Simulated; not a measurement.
# CuN3 (built on the sites of a database entry of Sb3Au): following an unstable mode, part 2 of 3

Which phase does CuN3 (built on the sites of a database entry of Sb3Au) fall into along its unstable mode, and how much energy does it gain?

DFT LDA, scalar-relativistic, plane waves, PAW.

So far, highest frequency on the path or at a solved wavevector (cm⁻¹): step 2 (phonons on a q mesh) 645. Also lowest frequency on the path (cm⁻¹): step 2 -1167.

The structure was built from a prototype and need not be the compound's stable phase.

## 5. Energy along the mode, all amplitudes (two of the runs are shown above)

An imaginary frequency means negative curvature, so the energy should fall and then rise again as anharmonic terms take over.

Numbers from this step:

```
depth at the lowest point sampled  : 469.3 meV/atom
largest atomic shift at that point : 0.32 Å
```

The energy from the parent by largest atomic shift:

```
largest atomic shift (Å)  energy from the parent (meV/atom)
                   0.000                                  0
                   0.040                              -24.2
                   0.080                              -79.2
                   0.140                               -184
                   0.220                               -331
                   0.320                               -469
                   0.450                              -69.6
                   0.600                               6153
```

Displacement at unit largest shift by atom:

| atom | x (Å) | y (Å) | z (Å) | size |
| --- | --- | --- | --- | --- |
| N1 | 0.00 | 1.00 | 0.00 | 1.00 |
| N2 | 0.00 | 0.00 | 0.00 | 0.00 |
| N3 | 0.00 | -1.00 | 0.00 | 1.00 |
| Cu4 | 0.00 | 0.00 | 0.00 | 0.00 |

The lowest of the steps tried is at 0.32 Å, 469 meV/atom below the parent; the bottom of the well need not coincide with a step.

## 6. Relaxation from the frozen mode

Starting from the lowest point found, all atoms and the cell are let go, so that strain and other modes of the same symmetry can join in.

File input.yaml:

```yaml
crystal:
  lattice:
    - [-1.9490171051, 1.9490171051, 1.9490171051]
    - [1.9490171051, -1.9490171051, 1.9490171051]
    - [1.9490171051, 1.9490171051, -1.9490171051]
  atoms:
    - { symbol: "N", position: [0.0820926607, 0.5, 0.5820926607] }
    - { symbol: "N", position: [0.5, 0.0, 0.5] }
    - { symbol: "N", position: [0.4179073393, 0.5, -0.0820926607] }
    - { symbol: Cu, position: [0.0, 0.0, 0.0] }
kpoints:
  mp_grid: { grid: [16, 16, 16] }
hamiltonian:
  xc: lda
scf:
  occupations: { method: methfessel_paxton, width: 0.2 }
output:
  forces: true
  stress: true
  eigenvalues: true
relax:
  adjacent_minimum: "off"
  f_tol: 0.002
  max_steps: 120
  cell: { stress_tol: 0.03 }
```

The run is started by

```bash
$ dft run input.yaml --threads 8 --pin off --max-ram 14336MiB --backend cpu --events-out ev --progress --plain --runs-dir out
```

Numbers of over 12 decimals in the logs are rounded to 6 here.

What it wrote:

```text
[...]
Crystal: 4 atoms, lattice volume = 29.615 Å³
Basis set: ecut = 420 eV, 603 PW (Γ)
Bands: 21, of which v1, the nominal top of the filled ones, is band 17 counted from 1 (16 counted from 0)
Symmetry: 8 space group operations
[...]
k-points: 349 of 4096 (time reversal used)
[...]
SCF iter   1: F=—  HF=-7671.292055 eV  |F-HF|=—  |Δ(HF+E_count)|=         —  Δρ=3.11e-2  dr2=3.01e-1  ethr=1.77e-3  ⟨swp⟩=4.1  Hψ=27845  notcnv=0
[...]
SCF iter   8: F=-7671.227966 eV  HF=-7671.227966 eV  |F-HF|=5.00e-8  |Δ(HF+E_count)|=   4.75e-8  S|Δr|=    0.00e0  Δρ=1.18e-5  dr2=4.23e-8  ethr=2.94e-10  ⟨swp⟩=4.7  Hψ=28007  notcnv=0
SCF 1 converged in 8 iterations: F = -7671.227966 eV  dr2 = 4.23e-8
[...]
relax step   1: F+E_penalty+E_count = -7671.22796623 eV  Δ(F+E_penalty+E_count) = +0.000e0 eV  max|allowed force component| = 1.265e0 eV/Å  Δτ_max = 0.0000 Å  P = +14.830 GPa  Ω = 29.615 Å³  (8 SCF iters, dr2 threshold 1.00e-7 eV, accepted)
Crystal: 4 atoms, lattice volume = 30.621 Å³
[...]
SCF iter   6: F=-7671.322565 eV  HF=-7671.322566 eV  |F-HF|=1.47e-7  |Δ(HF+E_count)|=   5.72e-7  S|Δr|=    0.00e0  Δρ=2.68e-5  dr2=1.93e-7  ethr=1.18e-9  ⟨swp⟩=5.8  Hψ=32636  notcnv=0
SCF 2 converged in 6 iterations: F = -7671.322565 eV  dr2 = 1.93e-7
relax step   2: F+E_penalty+E_count = -7671.32256544 eV  Δ(F+E_penalty+E_count) = -9.460e-2 eV  max|allowed force component| = 1.242e0 eV/Å  Δτ_max = 0.0116 Å  P = +7.026 GPa  Ω = 30.621 Å³  energy of the carried Pulay correction = -7.507e-3 eV  (6 SCF iters, dr2 threshold 4.00e-7 eV, accepted)
Crystal: 4 atoms, lattice volume = 32.315 Å³
Basis set: ecut = 420 eV, 627 PW (Γ)
[...]
SCF iter   7: F=-7671.378167 eV  HF=-7671.378167 eV  |F-HF|=1.18e-7  |Δ(HF+E_count)|=   3.96e-7  S|Δr|=    0.00e0  Δρ=2.71e-5  dr2=2.32e-7  ethr=1.18e-9  ⟨swp⟩=5.9  Hψ=33951  notcnv=0
SCF 3 converged in 7 iterations: F = -7671.378167 eV  dr2 = 2.32e-7
relax step   3: F+E_penalty+E_count = -7671.37816682 eV  Δ(F+E_penalty+E_count) = -5.560e-2 eV  max|allowed force component| = 1.971e0 eV/Å  Δτ_max = 0.0515 Å  P = +7.375 GPa  Ω = 32.315 Å³  energy of the carried Pulay correction = -1.959e-2 eV  (7 SCF iters, dr2 threshold 4.00e-7 eV, accepted)
[... from here on, the SCF cycles and remarks between the steps are left out ...]
relax step   4: F+E_penalty+E_count = -7671.42142076 eV  Δ(F+E_penalty+E_count) = -4.325e-2 eV  max|allowed force component| = 3.126e-1 eV/Å  Δτ_max = 0.0230 Å  P = -0.711 GPa  Ω = 32.613 Å³  energy of the carried Pulay correction = -2.165e-2 eV  (6 SCF iters, dr2 threshold 4.00e-7 eV, accepted)
relax step   5: F+E_penalty+E_count = -7671.42695987 eV  Δ(F+E_penalty+E_count) = -5.539e-3 eV  max|allowed force component| = 1.371e-1 eV/Å  Δτ_max = 0.0011 Å  P = -0.467 GPa  Ω = 32.781 Å³  energy of the carried Pulay correction = -2.281e-2 eV  (6 SCF iters, dr2 threshold 4.00e-7 eV, accepted)
relax step   6: F+E_penalty+E_count = -7671.43101744 eV  Δ(F+E_penalty+E_count) = -4.058e-3 eV  max|allowed force component| = 2.368e-2 eV/Å  Δτ_max = 0.0021 Å  P = +0.382 GPa  Ω = 32.899 Å³  energy of the carried Pulay correction = -2.361e-2 eV  (6 SCF iters, dr2 threshold 4.00e-7 eV, accepted)
relax step   7: F+E_penalty+E_count = -7671.43054006 eV  Δ(F+E_penalty+E_count) = +4.774e-4 eV  max|allowed force component| = 2.342e-3 eV/Å  Δτ_max = 0.0003 Å  P = +0.143 GPa  Ω = 33.027 Å³  energy of the carried Pulay correction = -2.448e-2 eV  (5 SCF iters, dr2 threshold 4.00e-7 eV, accepted)
relax step   8: F+E_penalty+E_count = -7671.43030411 eV  Δ(F+E_penalty+E_count) = +2.359e-4 eV  max|allowed force component| = 5.955e-4 eV/Å  Δτ_max = 0.0001 Å  P = +0.005 GPa  Ω = 33.064 Å³  energy of the carried Pulay correction = -2.473e-2 eV  (5 SCF iters, dr2 threshold 5.40e-8 eV, accepted)
relax step   9: F+E_penalty+E_count = -7671.47935907 eV  Δ(F+E_penalty+E_count) = -4.905e-2 eV  max|allowed force component| = 1.673e-2 eV/Å  Δτ_max = 0.0000 Å  P = +1.832 GPa  Ω = 33.064 Å³  stress off target by 2.40e0 GPa  SCF on the basis re-selected at this cell (its energy is not comparable with the rows above)  (9 SCF iters)
relax step  10: F+E_penalty+E_count = -7671.48334412 eV  Δ(F+E_penalty+E_count) = -3.985e-3 eV  max|allowed force component| = 2.943e-2 eV/Å  Δτ_max = 0.0007 Å  P = +0.807 GPa  Ω = 33.831 Å³  energy of the carried Pulay correction = -6.064e-3 eV  (7 SCF iters, dr2 threshold 4.00e-7 eV, accepted)
relax step  11: F+E_penalty+E_count = -7671.48172439 eV  Δ(F+E_penalty+E_count) = +1.620e-3 eV  max|allowed force component| = 7.421e-2 eV/Å  Δτ_max = 0.0019 Å  P = +0.566 GPa  Ω = 34.438 Å³  energy of the carried Pulay correction = -1.141e-2 eV  (7 SCF iters, dr2 threshold 4.00e-7 eV, accepted)
relax step  12: F+E_penalty+E_count = -7671.47333555 eV  Δ(F+E_penalty+E_count) = +8.389e-3 eV  max|allowed force component| = 5.534e-1 eV/Å  Δτ_max = 0.0052 Å  P = -0.747 GPa  Ω = 35.655 Å³  energy of the carried Pulay correction = -2.382e-2 eV  (7 SCF iters, dr2 threshold 4.00e-7 eV, accepted)
relax step  13: F+E_penalty+E_count = -7671.46772408 eV  Δ(F+E_penalty+E_count) = +5.611e-3 eV  max|allowed force component| = 7.801e-1 eV/Å  Δτ_max = 0.0064 Å  P = +5.218 GPa  Ω = 37.630 Å³  energy of the carried Pulay correction = -4.939e-2 eV  (7 SCF iters, dr2 threshold 4.00e-7 eV, accepted)
relax step  14: F+E_penalty+E_count = -7671.47503951 eV  Δ(F+E_penalty+E_count) = -7.315e-3 eV  max|allowed force component| = 6.143e-1 eV/Å  Δτ_max = 0.0005 Å  P = +4.214 GPa  Ω = 39.998 Å³  energy of the carried Pulay correction = -8.462e-2 eV  (7 SCF iters, dr2 threshold 4.00e-7 eV, accepted)
relax step  15: F+E_penalty+E_count = -7671.42306017 eV  Δ(F+E_penalty+E_count) = +5.198e-2 eV  max|allowed force component| = 4.974e-1 eV/Å  Δτ_max = 0.0012 Å  P = -4.774 GPa  Ω = 42.982 Å³  energy of the carried Pulay correction = -1.244e-1 eV  (8 SCF iters, dr2 threshold 4.00e-7 eV, rejected (line search))
relax step  16: F+E_penalty+E_count = -7671.42515228 eV  Δ(F+E_penalty+E_count) = +4.989e-2 eV  max|allowed force component| = 2.046e0 eV/Å  Δτ_max = 0.0038 Å  P = -7.035 GPa  Ω = 40.706 Å³  energy of the carried Pulay correction = -9.403e-2 eV  (11 SCF iters, rejected (line search))
relax step  17: F+E_penalty+E_count = -7671.47434725 eV  Δ(F+E_penalty+E_count) = +6.923e-4 eV  max|allowed force component| = 1.391e-1 eV/Å  Δτ_max = 0.0013 Å  P = +0.694 GPa  Ω = 40.894 Å³  energy of the carried Pulay correction = -9.699e-2 eV  (11 SCF iters, accepted)
[...]
relax step  31: F+E_penalty+E_count = -7672.62597547 eV  Δ(F+E_penalty+E_count) = -3.416e-2 eV  max|allowed force component| = 8.306e-2 eV/Å  Δτ_max = 0.0008 Å  P = +1.286 GPa  Ω = 57.974 Å³  energy of the carried Pulay correction = -5.045e-2 eV  (8 SCF iters, dr2 threshold 4.00e-7 eV, accepted)
relax step  32: F+E_penalty+E_count = -7672.60677536 eV  Δ(F+E_penalty+E_count) = +1.920e-2 eV  max|allowed force component| = 4.639e-2 eV/Å  Δτ_max = 0.0002 Å  P = -0.547 GPa  Ω = 61.059 Å³  energy of the carried Pulay correction = -7.952e-2 eV  (6 SCF iters, dr2 threshold 4.00e-7 eV, accepted)
relax step  33: F+E_penalty+E_count = -7672.61598263 eV  Δ(F+E_penalty+E_count) = -9.207e-3 eV  max|allowed force component| = 5.504e-4 eV/Å  Δτ_max = 0.0003 Å  P = -0.069 GPa  Ω = 60.263 Å³  energy of the carried Pulay correction = -7.226e-2 eV  (6 SCF iters, dr2 threshold 4.00e-7 eV, accepted)
relax step  34: F+E_penalty+E_count = -7672.61697527 eV  Δ(F+E_penalty+E_count) = -9.926e-4 eV  max|allowed force component| = 8.351e-4 eV/Å  Δτ_max = 0.0000 Å  P = -0.000 GPa  Ω = 60.158 Å³  energy of the carried Pulay correction = -7.130e-2 eV  (6 SCF iters, dr2 threshold 1.71e-8 eV, accepted)
relax step  35: F+E_penalty+E_count = -7672.71851494 eV  Δ(F+E_penalty+E_count) = -1.015e-1 eV  max|allowed force component| = 2.466e-2 eV/Å  Δτ_max = 0.0000 Å  P = +1.154 GPa  Ω = 60.158 Å³  stress off target by 1.80e0 GPa  SCF on the basis re-selected at this cell (its energy is not comparable with the rows above)  (10 SCF iters)
relax step  36: F+E_penalty+E_count = -7672.72912175 eV  Δ(F+E_penalty+E_count) = -1.061e-2 eV  max|allowed force component| = 1.135e-2 eV/Å  Δτ_max = 0.0002 Å  P = +0.661 GPa  Ω = 62.461 Å³  energy of the carried Pulay correction = -1.023e-2 eV  (6 SCF iters, dr2 threshold 4.00e-7 eV, accepted)
relax step  37: F+E_penalty+E_count = -7672.71907298 eV  Δ(F+E_penalty+E_count) = +1.005e-2 eV  max|allowed force component| = 2.639e-2 eV/Å  Δτ_max = 0.0001 Å  P = +0.047 GPa  Ω = 66.430 Å³  energy of the carried Pulay correction = -3.487e-2 eV  (7 SCF iters, dr2 threshold 4.00e-7 eV, accepted)
relax step  38: F+E_penalty+E_count = -7672.71670503 eV  Δ(F+E_penalty+E_count) = +2.368e-3 eV  max|allowed force component| = 2.149e-3 eV/Å  Δτ_max = 0.0002 Å  P = -0.011 GPa  Ω = 66.752 Å³  energy of the carried Pulay correction = -3.732e-2 eV  (6 SCF iters, dr2 threshold 4.35e-8 eV, accepted)
relax step  39: F+E_penalty+E_count = -7672.71669760 eV  Δ(F+E_penalty+E_count) = +7.431e-6 eV  max|allowed force component| = 1.920e-4 eV/Å  Δτ_max = 0.0000 Å  P = -0.004 GPa  Ω = 66.752 Å³  energy of the carried Pulay correction = -3.733e-2 eV  (5 SCF iters, dr2 threshold 2.76e-9 eV, accepted)
relax step  40: F+E_penalty+E_count = -7672.76133011 eV  Δ(F+E_penalty+E_count) = -4.463e-2 eV  max|allowed force component| = 1.073e-2 eV/Å  Δτ_max = 0.0000 Å  P = +0.168 GPa  Ω = 66.752 Å³  stress off target by 4.22e-1 GPa  SCF on the basis re-selected at this cell (its energy is not comparable with the rows above)  (9 SCF iters)
relax step  41: F+E_penalty+E_count = -7672.75774267 eV  Δ(F+E_penalty+E_count) = +3.587e-3 eV  max|allowed force component| = 1.530e-2 eV/Å  Δτ_max = 0.0001 Å  P = +0.076 GPa  Ω = 68.481 Å³  energy of the carried Pulay correction = -6.714e-3 eV  (6 SCF iters, dr2 threshold 4.00e-7 eV, accepted)
relax step  42: F+E_penalty+E_count = -7672.75429325 eV  Δ(F+E_penalty+E_count) = +3.449e-3 eV  max|allowed force component| = 2.462e-3 eV/Å  Δτ_max = 0.0002 Å  P = +0.006 GPa  Ω = 69.356 Å³  energy of the carried Pulay correction = -1.057e-2 eV  (6 SCF iters, dr2 threshold 4.85e-8 eV, accepted)
relax step  43: F+E_penalty+E_count = -7672.75412532 eV  Δ(F+E_penalty+E_count) = +1.679e-4 eV  max|allowed force component| = 1.103e-3 eV/Å  Δτ_max = 0.0000 Å  P = +0.000 GPa  Ω = 69.393 Å³  energy of the carried Pulay correction = -1.074e-2 eV  (6 SCF iters, dr2 threshold 3.79e-10 eV, accepted)
relax step  44: F+E_penalty+E_count = -7672.76566265 eV  Δ(F+E_penalty+E_count) = -1.154e-2 eV  max|allowed force component| = 1.276e-3 eV/Å  Δτ_max = 0.0000 Å  P = +0.033 GPa  Ω = 69.393 Å³  stress off target by 9.49e-2 GPa  SCF on the basis re-selected at this cell (its energy is not comparable with the rows above)  (9 SCF iters)
relax step  45: F+E_penalty+E_count = -7672.76359913 eV  Δ(F+E_penalty+E_count) = +2.064e-3 eV  max|allowed force component| = 1.112e-2 eV/Å  Δτ_max = 0.0001 Å  P = +0.002 GPa  Ω = 70.041 Å³  energy of the carried Pulay correction = -2.286e-3 eV  (6 SCF iters, dr2 threshold 2.25e-8 eV, accepted)
relax step  46: F+E_penalty+E_count = -7672.76328274 eV  Δ(F+E_penalty+E_count) = +3.164e-4 eV  max|allowed force component| = 1.925e-3 eV/Å  Δτ_max = 0.0001 Å  P = +0.001 GPa  Ω = 70.129 Å³  energy of the carried Pulay correction = -2.606e-3 eV  (6 SCF iters, dr2 threshold 7.73e-9 eV, accepted)
[...]
SCF iter   7: F=-7672.765919 eV  HF=-7672.765919 eV  |F-HF|=1.46e-11  |Δ(HF+E_count)|=  3.27e-11  S|Δr|=    0.00e0  Δρ=1.62e-7  dr2=1.28e-11  ethr=1.00e-12  ⟨swp⟩=4.9  Hψ=35223  notcnv=0
SCF 47 converged in 7 iterations: F = -7672.765919 eV  dr2 = 1.28e-11
relax step  47: F+E_penalty+E_count = -7672.76591873 eV  Δ(F+E_penalty+E_count) = -2.636e-3 eV  max|allowed force component| = 1.510e-3 eV/Å  Δτ_max = 0.0000 Å  P = +0.007 GPa  Ω = 70.129 Å³  stress off target by 1.96e-2 GPa  SCF on the basis re-selected at this cell (its energy is not comparable with the rows above)  (7 SCF iters)
[...]
SCF converged after 7 iterations
[...]
Free energy (F): -7672.765919 eV
[...]
Internal energy: -7672.759272 eV  (E = F + TS)
E sigma→0 (E₀):  -7672.764257 eV
Entropy (-TS):   -0.006647 eV (-1.662 meV/atom)
Fermi energy:    1.700419 eV
Step filling:    the computed levels leave a gap of 0.0006 eV = 0.0 smearing widths at the electron count; against every level under it full and every level over it empty, smearing changes F+E_penalty+E_count by -3.666 meV and its σ→0 estimate by -2.004 meV
[...]
--- Forces (eV/Å), atoms counted from 1 ---
  atom   1  N     -0.00000000    -0.00150974     0.00000000
  atom   2  N      0.00000000     0.00000000    -0.00000000
  atom   3  N     -0.00000000     0.00150974     0.00000000
  atom   4  Cu     0.00000000     0.00000000    -0.00000000
  max |Σ_I F_I| component: 2.08e-17 eV/Å
--- Stress (GPa, compression-positive) ---
        0.019605      -0.000000       0.000000
       -0.000000      -0.018356       0.000000
        0.000000      -0.000000       0.019605
  P = ⅓ Tr σ = 0.0070 GPa (0.070 kbar)
--- Band table (eV; the first three rows and the last of 349) ---
  k-point 0: bands = [... 13 lower, -0.6828, -0.6762, -0.3289, 0.6233, 0.6233, 6.1757, 6.6311, 6.6311]
  k-point 1: bands = [... 13 lower, -0.7252, -0.6809, -0.0707, 0.7311, 0.7346, 6.3228, 6.5529, 6.5601]
  k-point 2: bands = [... 13 lower, -0.7180, -0.6758, 0.1971, 1.0076, 1.0174, 6.3211, 6.3381, 6.7672]
  k-point 348: bands = [... 13 lower, -0.6603, -0.6269, -0.3541, 0.4508, 0.4508, 6.7358, 6.7358, 7.6832]
--- Relaxed structure (40 steps of the walk, 38 accepted, 7 SCFs on fresh bases) ---
  F+E_penalty+E_count = -7672.76591873 eV   max|allowed force component| = 1.510e-3 eV/Å   (the final SCF, on the basis selected at the relaxed cell)
  cell:  # Å, volume = 70.1288 Å³
    - [-3.184358, 1.728989, 3.184358]
    - [3.184358, -1.728989, 3.184358]
    - [3.184358, 1.728989, -3.184358]
  atoms:
    - { symbol: N, position: [0.092707, 0.500000, 0.592707] }
    - { symbol: N, position: [0.500000, 0, 0.500000] }
    - { symbol: N, position: [0.407292970807, 0.500000, -0.092707] }
    - { symbol: Cu, position: [-2.8107426928332556e-19, 0, -2.810742692835963e-19] }
```

Wall time 4.2 min (8 threads of Intel Xeon Platinum 8259CL at 2.50GHz (Skylake/Cascade Lake), shared host); peak memory 1 GiB.

Step by step (22 of 47):

| step | energy less that of the first step (eV) | largest force component (eV/Å) | pressure (GPa) | volume (Å³) |
| --- | --- | --- | --- | --- |
| 1 | 0.0000 | 1.2650 | 14.83 | 29.61 |
| 3 | -0.1502 | 1.9710 | 7.38 | 32.32 |
| 5 | -0.1990 | 0.1371 | -0.47 | 32.78 |
| 8 | -0.2023 | 0.0006 | 0.01 | 33.06 |
| 10 | -0.2554 | 0.0294 | 0.81 | 33.83 |
| 12 | -0.2454 | 0.5534 | -0.75 | 35.65 |
| 14 | -0.2471 | 0.6143 | 4.21 | 40.00 |
| 16 | -0.1972 | 2.0464 | -7.04 | 40.71 |
| 19 | -0.2422 | 0.0026 | 0.00 | 41.36 |
| 21* | -0.6171 | 0.1343 | 7.87 | 41.36 |
| 23 | -1.0165 | 0.7649 | 5.85 | 47.20 |
| 25 | -1.0795 | 0.0116 | -0.17 | 50.97 |
| 27 | -1.0794 | 0.0502 | 0.05 | 51.05 |
| 29* | -1.2812 | 0.0742 | 4.34 | 51.04 |
| 32 | -1.3788 | 0.0464 | -0.55 | 61.06 |
| 34 | -1.3890 | 0.0008 | 0.00 | 60.16 |
| 36 | -1.5012 | 0.0113 | 0.66 | 62.46 |
| 38 | -1.4887 | 0.0021 | -0.01 | 66.75 |
| 40* | -1.5334 | 0.0107 | 0.17 | 66.75 |
| 43 | -1.5262 | 0.0011 | 0.00 | 69.39 |
| 45 | -1.5356 | 0.0111 | 0.00 | 70.04 |
| 47* | -1.5380 | 0.0015 | 0.01 | 70.13 |

Relaxation steps marked * repeat the geometry before them on a plane-wave basis chosen anew for their cell, so energy and pressure can jump there. Other such steps can lie between the rows shown. Relaxation steps 15, 16 were tried and not accepted.

The run keeps the 8 symmetry operations that it works with, so distortions that break them were not tested.

```
     cell as run  before   after    change
           a (Å)   3.376   4.824   +42.9 %
           b (Å)   3.376   4.824   +42.9 %
           c (Å)   3.376   4.824   +42.9 %
           α (°)  109.47   97.38   -11.0 %
           β (°)  109.47  137.99   +26.1 %
           γ (°)  109.47   97.38   -11.0 %
volume (Å³/atom)    7.40   17.53  +136.8 %
```

The atoms that moved most (Å, as changes of fractional coordinates times the final cell):

```csv
atom,dx,dy,dz,length
N3,0.000,-0.037,0.000,0.037
N1,0.000,0.037,0.000,0.037
```

The relaxed structure:

```
N Cu
1.0
    -3.18436    1.72899    3.18436
     3.18436   -1.72899    3.18436
     3.18436    1.72899   -3.18436
N Cu
3 1
Direct
  0.09271 0.50000 0.59271
  0.50000 0.00000 0.50000
  0.40729 0.50000 0.90729
  0.00000 0.00000 0.00000
```

Numbers from this step:

```
pressure        : 0.006951 GPa
volume per atom : 17.53 Å³
```

The distorted start has space group I-4m2; the relaxation ends in I-4m2.

(Continued in part 3 of 3.)

[Logs are printed without paths, hosts, clocks, repeated set-up lines and the standing remarks that a program may print on its own settings, such as how far it seeks lower states.]

[Hosts, paths, dates, database ids (printed as entryN), source tags and the programs' standing remarks are cut or masked in the printed files.]
